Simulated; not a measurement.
**1T-TaSeTe monolayer in a perpendicular field**

Wanted: the out-of-plane response of the 1T-TaSeTe monolayer. A positive field points along +c.

Method: plane-wave DFT, PBE-D3(BJ), built-in PAW.

This is a report of a sequence of runs, with most program output left out.

## 1. Starting point

The cell holds 3 atoms: 1 Te, 1 Ta and 1 Se. Its edges and angles: a = 3.828 Å, b = 3.828 Å, c = 38.161 Å, α = 90.0°, β = 90.0°, γ = 120.0°. Vacuum lies along c.

## 2. Relaxing the slab

The starting cell is a guess, so the in-plane lattice and the atoms are relaxed first, with the slab cut off from its images along the normal.

input.yaml reads:

```yaml
crystal:
  lattice:
    - [3.827645, 0.0, 0.0]
    - [-1.9138225, 3.3148378067, 0.0]
    - [0.0, 0.0, 38.1605983637]
  atoms:
    - { symbol: Te, position: [0.6666666667, 0.3333333333, 0.453347189] }
    - { symbol: Ta, position: [0.0, 0.0, 0.5037622936], spin: 1.0 }
    - { symbol: Se, position: [0.3333333333, 0.6666666667, 0.546652811] }
  periodic: [true, true, false]
magnetization:
  spin_polarized: true
kpoints:
  mp_grid: { grid: [12, 12, 1] }
hamiltonian:
  xc: pbe
  dispersion: d3bj
scf:
  occupations: { method: fermi_dirac, width: 0.05 }
  convergence: { dr2_threshold: 1.0e-09 }
relax:
  f_tol: 0.004
  max_steps: 90
  cell: {}
output:
  write_potential: true
  write_density: true
  volumetric_format: npy
```

Launch:

```sh
$ dft run input.yaml --threads 4 --pin off --max-ram 6144MiB --backend cpu --events-out ev --progress --plain --runs-dir out
```

The job ended after 85 s (4 threads of Arm Neoverse V2, shared host; peak memory 1.1 GiB; 5.6 min of CPU time).

The steps of the relaxation:

| step | energy less that of the first step (eV) | largest force component (eV/Å) | volume (Å³) |
| --- | --- | --- | --- |
| 1 | 0.0000 | 1.5824 | 484.18 |
| 2 | -0.3104 | 0.7661 | 469.91 |
| 3 | -0.5190 | 0.2119 | 438.01 |
| 4 | -0.5550 | 0.0637 | 410.40 |
| 5 | -0.5581 | 0.0110 | 416.86 |
| 6 | -0.5581 | 0.0006 | 416.53 |
| 7* | -0.5568 | 0.0003 | 416.53 |

Relaxation steps marked * repeat the geometry before them on a plane-wave basis chosen anew for their cell, so energy and pressure can jump there.

The run keeps the 6 symmetry operations that it works with, so distortions that break them were not tested.

| cell as run | before | after | change |
| --- | --- | --- | --- |
| a (Å) | 3.828 | 3.550 | -7.2 % |
| b (Å) | 3.828 | 3.550 | -7.2 % |

The atoms that moved most (Å, along periodic axes as changes of fractional coordinates times the final cell, across vacuum about the mean position):

| atom | dx | dy | dz | length |
| --- | --- | --- | --- | --- |
| Se3 | 0.000 | 0.000 | -0.033 | 0.033 |
| Te1 | 0.000 | 0.000 | 0.029 | 0.029 |

The relaxed structure:

```xyz
3
Lattice="3.5502 0.0000 0.0000 -1.7751 3.0746 0.0000 0.0000 0.0000 38.1606" Properties=species:S:1:pos:R:3
Te    1.7751    1.0249   17.3293
Ta    0.0000    0.0000   19.2279
Se    0.0000    2.0497   20.8273
```

This step gave:

* energy at zero smearing: -22383.9131 eV

The lattice constant a goes from 3.828 to 3.550 Å.

## 3. Atoms held, field 0, start network

A sawtooth potential applies the field, turning back in the middle of the vacuum. With the dipole correction the typed value is the field outside the slab. The induced dipole is small, so the SCF threshold is tight.

The cell differs from the one that the last finished run ended in (c 38.161 → 21.498 Å).

input.yaml reads:

```yaml
crystal:
  lattice:
    - [3.5501870508, 0.0, 0.0]
    - [-1.7750935254, 3.0745521742, 0.0]
    - [0.0, 0.0, 21.4979573591]
  atoms:
    - { symbol: Te, position: [0.6666666667, 0.3333333333, 0.4186444251] }
    - { symbol: Ta, position: [0.0, 0.0, 0.5069596572] }
    - { symbol: Se, position: [0.3333333333, 0.6666666667, 0.5813555749] }
kpoints:
  mp_grid: { grid: [12, 12, 1] }
  band_path:
    path: [[0, 0, 0], [0.5, 0, 0], [0.33333333, 0.33333333, 0], [0, 0, 0]]
    npoints: 16
hamiltonian:
  xc: pbe
  dispersion: d3bj
scf:
  occupations: { method: fermi_dirac, width: 0.05 }
  convergence: { dr2_threshold: 1.0e-10 }
efield:
  axis: 3
  dipole_correction: true
  ramp_position: 0.97
  ramp_width: 0.06
  amplitude: 0
output:
  dos: { projected: true, e_range: [-6, 5] }
  bader: true
  write_potential: true
  write_density: true
  volumetric_format: npy
  elf: true
```

It took 9.9 s on 4 threads; peak memory 0.59 GiB; 38 s of CPU time.

This step gave:

```yaml
energy_at_zero_smearing: -22383.9146 eV
work_function_upper_face: 4.660 eV
work_function_lower_face: 4.173 eV
dipole_along_the_normal: -0.02938 e·Å
step_between_the_vacuum_levels: 0.4870 eV
```

Running mean over a fixed 2.5 Å (it still follows the layers) of the planar mean; the ramp of the sawtooth is left out. The electron's electrostatic potential energy less the Fermi level by z:

| z (Å) | electron's electrostatic potential energy less the Fermi level (eV) |
| --- | --- |
| 3.0 | 4.17 |
| 3.5 | 4.17 |
| 4.0 | 4.17 |
| 4.5 | 4.17 |
| 5.0 | 4.17 |
| 5.5 | 4.16 |
| 6.0 | 4.10 |
| 6.5 | 3.88 |
| 7.0 | 3.01 |
| 7.5 | 1.62 |
| 8.0 | 0.684 |
| 8.5 | -0.888 |
| 9.0 | -2.57 |
| 9.5 | -4.73 |
| 10.0 | -6.82 |
| 10.5 | -8.32 |
| 11.0 | -8.63 |
| 11.5 | -8.39 |
| 12.0 | -6.77 |
| 12.5 | -3.63 |
| 13.0 | -1.12 |
| 13.5 | 0.862 |
| 14.0 | 2.57 |
| 14.5 | 3.97 |
| 15.0 | 4.51 |
| 15.5 | 4.63 |
| 16.0 | 4.65 |
| 16.5 | 4.66 |
| 17.0 | 4.66 |
| 17.5 | 4.66 |
| 18.0 | 4.66 |
| 18.5 | 4.66 |

The density of states has structure finer than the step of the table below, so its rows give means over 0.2 eV, whole bins alone (the curve runs from -6 to 1.99 eV). Peaks (eV: height): -4.73: 15.0, -3.79: 6.96, -3.46: 8.38, -3.27: 5.97, -2.75: 5.88, 1.09: 5.93, 1.33: 6.45.

Table of density of states by energy, zero at the Fermi level; means over each step:

| energy (eV) | density of states (states/eV a cell) |
| --- | --- |
| -5.8 | 1.18 |
| -5.6 | 1.55 |
| -5.4 | 2.01 |
| -5.2 | 1.55 |
| -5.0 | 1.97 |
| -4.8 | 4.11 |
| -4.6 | 2.44 |
| -4.4 | 1.81 |
| -4.2 | 1.18 |
| -4.0 | 2.20 |
| -3.8 | 4.66 |
| -3.6 | 1.79 |
| -3.4 | 3.77 |
| -3.2 | 3.56 |
| -3.0 | 3.23 |
| -2.8 | 3.93 |
| -2.6 | 3.64 |
| -2.4 | 2.62 |
| -2.2 | 2.82 |
| -2.0 | 2.14 |
| -1.8 | 1.43 |
| -1.6 | 1.21 |
| -1.4 | 1.14 |
| -1.2 | 1.21 |
| -1.0 | 1.05 |
| -0.8 | 1.07 |
| -0.6 | 1.15 |
| -0.4 | 1.32 |
| -0.2 | 1.69 |
| 0.0 | 2.85 |
| 0.2 | 1.24 |
| 0.4 | 0.727 |
| 0.6 | 0.712 |
| 0.8 | 0.517 |
| 1.0 | 2.73 |
| 1.2 | 2.97 |
| 1.4 | 2.49 |
| 1.6 | 2.05 |
| 1.8 | 2.12 |

Projected DOS per atom over height of the atomic layer and energy from the Fermi level. Layers: Te Ta Se from below.

Ten even steps from '0' (0.10 states/eV) to '9' (1.76 states/eV), each cell a mean:
```
090
180
392
010
020
191
040
030
220
210
311
624
836
467
458
446
335
123
737
223
332
111
```
Columns: height of the atomic layer (Å) from 9 to 12.5 (not evenly spaced); rows upwards: energy from the Fermi level (eV) from -5.96 to 1.96.

The electronic bands at the labelled points (eV, zero at the Fermi level):

| point | band 19 | band 20 | band 21 | band 22 | band 23 | band 24 | band 25 | band 26 |
| --- | --- | --- | --- | --- | --- | --- | --- | --- |
| Γ | -2.79 | -2.61 | 0.03 | 0.19 | 0.19 | 0.65 | 0.65 | 3.42 |
| halfway | -3.42 | -2.73 | -1.99 | -1.00 | -0.52 | 1.28 | 1.71 | 2.98 |
| M | -3.80 | -3.04 | -2.56 | -1.07 | -1.06 | 2.12 | 2.47 | 3.12 |
| halfway | -3.67 | -3.43 | -2.94 | -2.60 | 0.10 | 1.88 | 2.11 | 3.12 |
| K | -4.72 | -3.42 | -3.23 | -3.00 | 1.10 | 1.35 | 1.36 | 3.51 |
| halfway | -3.78 | -2.88 | -2.34 | -1.72 | 0.14 | 0.90 | 1.98 | 2.84 |
| Γ | -2.79 | -2.61 | 0.03 | 0.19 | 0.19 | 0.65 | 0.65 | 3.42 |

Electrostatic potential energy in the ca plane at fractional y = 0.000, with atoms of Ta within 0.2 Å of it. With pseudopotentials it is smooth inside the atoms' cores, unlike the true potential.

Ten even steps from '0' (-33 eV) to '9' (5 eV), each cell a mean:
```
99999999999999998610001689999999999999999999
99999999999999988741014789999999999999999999
99999999999998878876567888999999999999999999
99999999999987656888888877899999999999999999
99999999999987556888888877899999999999999999
99999999999998767887778888899999999999999999
99999999999999888863236889999999999999999999
99999999999999998620002789999999999999999999
99999999999999998500000589999999999999999999
```
Columns run along c (16.0 Å, from fractional 0.17 to 0.92 of the cell; values clipped at the 3rd and 97th percentile), rows up along a (3.6 Å). Atoms in or near the plane, at fractional coordinates: Ta at (0.51, 0.00).

Valence density in the ca plane at fractional y = 0.000, with atoms of Ta within 0.2 Å of it. It is the smooth field of the valence electrons, not physical close to the nuclei.

Ten steps, logarithmic in the rise over the least value, from '0' (0.0 e/Å³) to '9' (4.3 e/Å³), each cell a mean:
```
00000000000011233589998532110000000000000000
00000000000112334468886433210000000000000000
00000000000123444444544444321000000000000000
00000000000234555443334454421000000000000000
00000000001234555433334455431000000000000000
00000000000134454443444444321000000000000000
00000000000123344456765443211000000000000000
00000000000012233479997432210000000000000000
00000000000011233589998532100000000000000000
```
Columns run along c (16.0 Å, from fractional 0.17 to 0.92 of the cell), rows up along a (3.6 Å). Atoms in or near the plane, at fractional coordinates: Ta at (0.51, 0.00).

ELF in the ca plane at fractional y = 0.000, with atoms of Ta within 0.2 Å of it. It is the smooth field of the valence electrons, not physical close to the nuclei.

Ten even steps from '0' (0.00) to '9' (0.72), each cell a mean:
```
00000000000001233278587222100000000000000000
00000000000124566348984355320000000000000000
00000000012577778732224788753100000000000000
00000000125898777864347999986310000000000000
00000000136898767875458999997410000000000000
00000000014788778852236899975210000000000000
00000000001346777534543577531000000000000000
00000000000012344369996233210000000000000000
00000000000001122286168221100000000000000000
```
Columns run along c (16.0 Å, from fractional 0.17 to 0.92 of the cell), rows up along a (3.6 Å). Atoms in or near the plane, at fractional coordinates: Ta at (0.51, 0.00).

The work function of the upper face is 4.66 eV.

## 4. Atoms held, field 0.1 V/Å

input.yaml, as its differences from that of step 3:

```diff
@@ -23,8 +23,6 @@
   dipole_correction: true
-  ramp_position: 0.97
-  ramp_width: 0.06
-  amplitude: 0
+  ramp_position: 0.9488
+  ramp_width: 0.094
+  amplitude: 0.1
 output:
-  dos: { projected: true, e_range: [-6, 5] }
-  bader: true
   write_potential: true
@@ -32,2 +30 @@
   volumetric_format: npy
-  elf: true
```

The job ended after 5.5 s (4 threads; peak memory 0.55 GiB).

The dipole is 0.00638 e·Å, 0.0358 e·Å from its value without field.

## 5. Atoms held, field -0.1 V/Å

input.yaml, as its differences from that of step 4:

```diff
@@ -25,3 +25,3 @@
   ramp_width: 0.094
-  amplitude: 0.1
+  amplitude: -0.1
 output:
```

Elapsed: 5.5 s, on 4 threads; peak memory 0.55 GiB.

The dipole is -0.0651 e·Å, -0.0358 e·Å from its value without field.

## 6. Atoms held, field 0.2 V/Å

input.yaml, as its differences from that of step 5:

```diff
@@ -25,3 +25,3 @@
   ramp_width: 0.094
-  amplitude: -0.1
+  amplitude: 0.2
 output:
```

Elapsed: 5.5 s, on 4 threads; peak memory 0.55 GiB; 21 s of CPU time.

The dipole is 0.0422 e·Å, 0.0716 e·Å from its value without field.

## 7. Single point, field -0.2 V/Å

input.yaml, as its differences from that of step 6:

```diff
@@ -25,3 +25,3 @@
   ramp_width: 0.094
-  amplitude: 0.2
+  amplitude: -0.2
 output:
```

Run time: 5.6 s. Hardware: 4 threads; peak memory 0.55 GiB.

The dipole is -0.101 e·Å, -0.0715 e·Å from its value without field.

## 8. Atoms held, field 0.35 V/Å

input.yaml, as its differences from that of step 7:

```diff
@@ -23,6 +23,8 @@
   dipole_correction: true
-  ramp_position: 0.9488
-  ramp_width: 0.094
-  amplitude: -0.2
+  ramp_position: 0.9216
+  ramp_width: 0.1485
+  amplitude: 0.35
 output:
+  dos: { projected: true, e_range: [-6, 5] }
+  bader: true
   write_potential: true
@@ -30 +32,2 @@
   volumetric_format: npy
+  elf: true
```

Wall time 10 s (4 threads); peak memory 0.58 GiB.

The dipole is 0.0960 e·Å, 0.125 e·Å from its value without field.

## 9. Response, atoms held

This step: plane-wave DFT, PBE-D3(BJ), built-in PAW; response to a field along the normal, atoms held.

The dipoles give the slope, and the difference of two potentials shows where the field is screened.

Numbers from this step:

```
equivalent conductor thickness p/(ε₀AE) : 5.928 Å
distance between the outer atoms        : 3.498 Å
```

The dipole of the cell by applied field:

| applied field (V/Å) | dipole of the cell (e·Å) |
| --- | --- |
| -0.200 | -0.101 |
| -0.100 | -0.0651 |
| 0.000 | -0.0294 |
| 0.100 | 0.00638 |
| 0.200 | 0.0422 |
| 0.350 | 0.0960 |

Local field over the applied field, running mean. From the potentials at -0.1 and 0.1 V/Å; running mean over 2.5 Å. Table of local field over applied field by z:

| z (Å) | local field over applied field |
| --- | --- |
| 4.5 | 0.997 |
| 5.0 | 0.990 |
| 5.5 | 0.975 |
| 6.0 | 0.936 |
| 6.5 | 0.854 |
| 7.0 | 0.716 |
| 7.5 | 0.547 |
| 8.0 | 0.371 |
| 8.5 | 0.209 |
| 9.0 | 0.0926 |
| 9.5 | 0.0474 |
| 10.0 | 0.0382 |
| 10.5 | 0.0325 |
| 11.0 | 0.0372 |
| 11.5 | 0.0522 |
| 12.0 | 0.0739 |
| 12.5 | 0.146 |
| 13.0 | 0.287 |
| 13.5 | 0.460 |
| 14.0 | 0.635 |
| 14.5 | 0.796 |
| 15.0 | 0.908 |
| 15.5 | 0.964 |
| 16.0 | 0.987 |
| 16.5 | 0.995 |
| 17.0 | 0.998 |

Electrons, planar mean, per unit field. The induced electron density by z:

| z (Å) | induced electron density (e/Å³ per V/Å) |
| --- | --- |
| 4.5 | 1.5e-5 |
| 5.0 | 4.4e-5 |
| 5.5 | 1.2e-4 |
| 6.0 | 3.2e-4 |
| 6.5 | 7.8e-4 |
| 7.0 | 0.00176 |
| 7.5 | 0.00313 |
| 8.0 | 0.00304 |
| 8.5 | 9.4e-4 |
| 9.0 | 6.8e-4 |
| 9.5 | 4.5e-4 |
| 10.0 | -7.0e-4 |
| 10.5 | -6.7e-4 |
| 11.0 | 5.8e-4 |
| 11.5 | 6.1e-4 |
| 12.0 | -6.5e-4 |
| 12.5 | -5.9e-4 |
| 13.0 | -0.00183 |
| 13.5 | -0.00362 |
| 14.0 | -0.00253 |
| 14.5 | -0.00116 |
| 15.0 | -4.6e-4 |
| 15.5 | -1.7e-4 |
| 16.0 | -6.0e-5 |
| 16.5 | -2.1e-5 |
| 17.0 | -7.1e-6 |

By hand: between -0.1 and 0.1 V/Å the dipole changes by 0.07152 e·Å, a slope of 0.3576 e·Å²/V. A perfect conductor of thickness t has p = ε₀AEt, so t = 180.95 × 0.3576 / 10.915 = 5.93 Å (e/ε₀ = 180.95 V·Å, A in Å²).

The induced dipole is that of a conductor 5.93 Å thick.

## 10. A changed input

This step: plane-wave DFT, PBE-D3(BJ), built-in PAW.

An input spoilt on purpose, to show how the run answers: it repeats the earlier run at 0.1 V/Å with efield.axis from 3 to 1, and scf.max_iter set to 60.

input.yaml, the sections that differ from step 8:

```yaml
scf:
  occupations: { method: fermi_dirac, width: 0.05 }
  convergence: { dr2_threshold: 1.0e-10 }
  max_iter: 60
efield:
  axis: 1
  dipole_correction: true
  ramp_position: 0.9488
  ramp_width: 0.094
  amplitude: 0.1
output:
  write_potential: true
  write_density: true
  volumetric_format: npy
# crystal, kpoints, hamiltonian: as in step 8
```

Elapsed: 0.2 s, on 4 threads; peak memory 0.36 GiB.

The input was rejected at the start.

The program's message: “Error: efield: ion 1 (Ta) at fractional coordinate 0.0000 along the field axis lies inside the sawtooth ramp with 2 of the planes that the density is read on at each end, [0.8655, 0.1261] — the ramp m …”

The fault put into the input: the field along an axis without vacuum.

## 11. A changed input: basis.ecutwfc = "58.8 Ry"

Another changed input: it repeats the earlier run at 0.1 V/Å with basis.ecutwfc to 58.8 Ry.

input.yaml, as its differences from that of step 10:

```diff
@@ -20,5 +20,4 @@
   convergence: { dr2_threshold: 1.0e-10 }
-  max_iter: 60
 efield:
-  axis: 1
+  axis: 3
   dipole_correction: true
@@ -31 +30,3 @@
   volumetric_format: npy
+basis:
+  ecutwfc: "58.8 Ry"
```

It took 15 s on 4 threads; peak memory 1 GiB; 57 s of CPU time.

This step gave:

```
energy at zero smearing : -22383.9161 eV
dipole along the normal : 0.006378 e·Å
```

The electronic bands at the labelled points (eV, zero at the Fermi level):

| point | band 19 | band 20 | band 21 | band 22 | band 23 | band 24 | band 25 | band 26 |
| --- | --- | --- | --- | --- | --- | --- | --- | --- |
| Γ | -2.79 | -2.62 | 0.03 | 0.19 | 0.19 | 0.65 | 0.65 | 3.25 |
| halfway | -3.42 | -2.73 | -2.00 | -1.00 | -0.52 | 1.27 | 1.70 | 2.98 |
| M | -3.80 | -3.04 | -2.57 | -1.07 | -1.06 | 2.12 | 2.46 | 3.11 |
| halfway | -3.67 | -3.43 | -2.94 | -2.61 | 0.10 | 1.88 | 2.11 | 3.12 |
| K | -4.73 | -3.42 | -3.23 | -3.02 | 1.09 | 1.35 | 1.36 | 3.51 |
| halfway | -3.78 | -2.88 | -2.35 | -1.72 | 0.13 | 0.90 | 1.98 | 2.84 |
| Γ | -2.79 | -2.62 | 0.03 | 0.19 | 0.19 | 0.65 | 0.65 | 3.25 |

| quantity | this run | earlier run | difference |
| --- | --- | --- | --- |
| dipole along the normal (e·Å) | 0.006378 | 0.006382 | -3.6e-6 |

The dipole moves by under 0.5 % or 5e-5 e·Å.

Of the bands kept, 3 cross the Fermi level on this path.

## 12. Results

| Item | Value |
| --- | --- |
| gap without field | none |
| work function, upper face | 4.66 eV |
| step between the vacuum levels | 0.487 eV |
| equivalent conductor thickness, atoms held | 5.93 Å |

What this shows: The induced dipole equals that of a perfect conductor 5.93 Å thick, while the outer atoms lie 3.50 Å apart. The two faces differ: the vacuum level above lies 0.49 eV higher than the one below. There is no gap over 0.03 eV, with or without the field. The first relaxation ran with spin and lost its moment, and the later runs have none; other magnetic states were not tried. Spin-orbit coupling is left out, which matters for the bands of elements this heavy.

[Logs are printed without paths, hosts, clocks, repeated set-up lines and the standing remarks that a program may print on its own settings, such as how far it seeks lower states.]

[Hosts, paths, dates, database ids (printed as entryN), source tags and the programs' standing remarks are cut or masked in the printed files.]

[Maps of the electrostatic potential energy from the program leave out the sawtooth potential of an applied field or a dipole correction, so their vacuum need not be flat; planar profiles and work functions include it.]

[The density of states shown here was stored with 400 of the rows of the run's finer table, so its peaks can read low, often by over a quarter, or be missed, and its means over a window can be off by a tenth or more.]
